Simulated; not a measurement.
# Li2BeSi2 (built on the sites of a database entry of SrSi2Ag2), mode at q = (0, 0, -0.5) of 129.4i cm⁻¹, pattern of space group no. 63: energy from the parent against largest atomic shift, fitted and tested on a withheld row

System: Li2BeSi2 (built on the sites of a database entry of SrSi2Ag2), mode at q = (0, 0, -0.5) of 129.4i cm⁻¹, pattern of space group no. 63, 2 Be, 4 Si and 4 Li in the cell. Cell as run: a = 4.863, b = 4.863, c = 6.375 Å, angles 67.6, 90.0, 90.0°, 10 atoms. From the study “Li2BeSi2 (built on the sites of a database entry of SrSi2Ag2): a soft mode frozen in”.

Method: DFT PBEsol, scalar-relativistic, plane waves, PAW. Settings shared by all rows: cutoff 420 eV, Methfessel-Paxton occupations, smearing width 0.2 eV. Each path keeps the symmetry of its pattern, so a lower phase may lie along a pattern not tried. The q mesh stands for a supercell only 6.9 Å across, so branches between the solved wavevectors are rough. A phonon run warned that its eigensolver left some bands unconverged in a pass. The starting cell was built on a prototype and not taken from a measurement, so the phase need not exist.

The table, with one value held back:

| largest atomic shift (Å) | energy from the parent (meV/atom) |
| --- | --- |
| 0 | 0.00 |
| 0.04 | ? |
| 0.08 | -2.38 |
| 0.14 | -7.39 |
| 0.22 | -17.12 |
| 0.32 | -28.84 |
| 0.45 | -40.14 |
| 0.6 | -37.85 |

Fit the rows given and predict the energy from the parent at largest atomic shift = 0.04 Å.

**Law.** Measured from the parent, where it is zero, the energy is expanded in even powers of the amplitude, as for a mode whose two signs are alike. In symbols, E = c2 u² + c4 u⁴ + c6 u⁶, with energy from the parent in meV/atom.

**Fit.** Least squares on 6 rows gives c2 = -400.022, c4 = 1231.74 and c6 = -1146.47.

| largest atomic shift (Å) | computed | fit | computed − fit |
| --- | --- | --- | --- |
| 0.08 | -2.38 | -2.510 | 0.130 |
| 0.14 | -7.39 | -7.376 | -0.014 |
| 0.22 | -17.12 | -16.606 | -0.514 |
| 0.32 | -28.84 | -29.278 | 0.438 |
| 0.45 | -40.14 | -40.015 | -0.125 |
| 0.6 | -37.85 | -37.864 | 0.014 |

The quadratic term is negative, so the parent is unstable along this mode; the fit's minimum lies at u = 0.499 Å, 40.9 meV/atom down.

**Prediction.** At largest atomic shift = 0.04 Å the law predicts -0.637 meV/atom. The computed value is -0.59 meV/atom, 0.047 above the prediction. The row lies between zero, where the law vanishes, and the first fitted row, so this is an interpolation. The miss is smaller than the rms residual of the fit, 0.285.

Wall times in the study that this comes from, which may hold more runs than are used here (PBEsol, Li2BeSi2, cutoff 420 eV), all on 8 threads of Arm Neoverse V2, shared host:

| run | atoms | k-mesh | q-mesh | runs | wall time |
| --- | --- | --- | --- | --- | --- |
| SCF | 5 | 8×8×8 | – | 1 | 0.97 s |
| cell relaxation | 5 | 8×8×8 | – | 1 | 6.5 s |
| cell relaxation | 5 | 14×14×14 | – | 1 | 5.9 s |
| cell relaxation | 5 | 16×16×16 | – | 1 | 9.9 s |
| DFPT phonons | 5 | 16×16×16 | – | 1 | 59 s |
| DFPT phonons | 5 | 16×16×16 | 2×2×2 | 1 | 5.1 min |
| SCF | 10 | 8×8×8 | – | 17 | 2.4 to 4.8 s each |
| cell relaxation | 10 | 8×8×8 | – | 1 | 43 s |

[Hosts, paths, dates, database ids (printed as entryN), source tags and the programs' standing remarks are cut or masked in the printed files.]
